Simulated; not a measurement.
# Potential energy on cooling a melt of Ta2O5 (98 atoms)

Calculated with an electronic-structure code: Kohn-Sham DFT, PBE, PAW (set soft_2), plane waves; cutoff 420 eV, Γ point, fermi-dirac smearing of 0.22 eV. A melt made by DFT dynamics from a random start is cooled at fixed volume, with the thermostat ramped from 2550 to 300 K at 688 K/ps; the atoms lag behind it. The run is cut into twelve blocks of equal length; the table gives means over the six coldest, with energies counted from the coldest.

| mean temperature (K) | potential energy (meV/atom) |
| --- | --- |
| 420 | 0 |
| 627 | 29.58 |
| 811 | 46.19 |
| 1062 | 86.83 |
| 1232 | ? |
| 1461 | 165.7 |

**Question.** Fit a straight line to the rows given and interpolate to the withheld row.

Worked fit:

For a solid that vibrates harmonically, the potential energy per atom rises as (3/2) k_B T, a line in u = T with slope 0.1293 meV/K.

| u = T (K) | v (meV/atom) |
| --- | --- |
| 419.966 | 0 |
| 627.082 | 29.5769 |
| 810.546 | 46.1867 |
| 1062.39 | 86.8303 |
| 1460.54 | 165.712 |

With n = 5: mean u = 876.104, mean v = 65.6612, Σ(u − ū)² = 650634.50, Σ(u − ū)(v − v̄) = 102629.40. Slope b = 102629.40 / 650634.50 = 0.15774; intercept a = v̄ − b ū = -72.533.

At T = 1232 K, v = a + b u.

Prediction at 1232: 121.8 meV/atom. The run gave 122.2 meV/atom, so the fit is low by 0.38 meV/atom (0.31 % of the value).

The slope, 0.158 meV/K, is 1.2 times the harmonic value, so anharmonic motion and continued settling of the structure add to it. Over the five hottest of the twelve blocks the slope is 0.166 meV/K. Among the rows given, the largest miss of the fit is at 811, by 9.1 meV/atom (5.5 % of the range of the table).

Limits: At this rate the structure lags behind the temperature, and block means over so few atoms scatter. Classical nuclei: no zero-point motion.

The run (dynamics of 2180 steps, PBE, Ta2O5, 98 atoms, k-mesh 1×1×1, cutoff 420 eV) took 11 min on 1 × NVIDIA GB200 with 32 threads of Arm Neoverse V2, shared host.

[Hosts, paths, dates, database ids (printed as entryN), source tags and the programs' standing remarks are cut or masked in the printed files.]
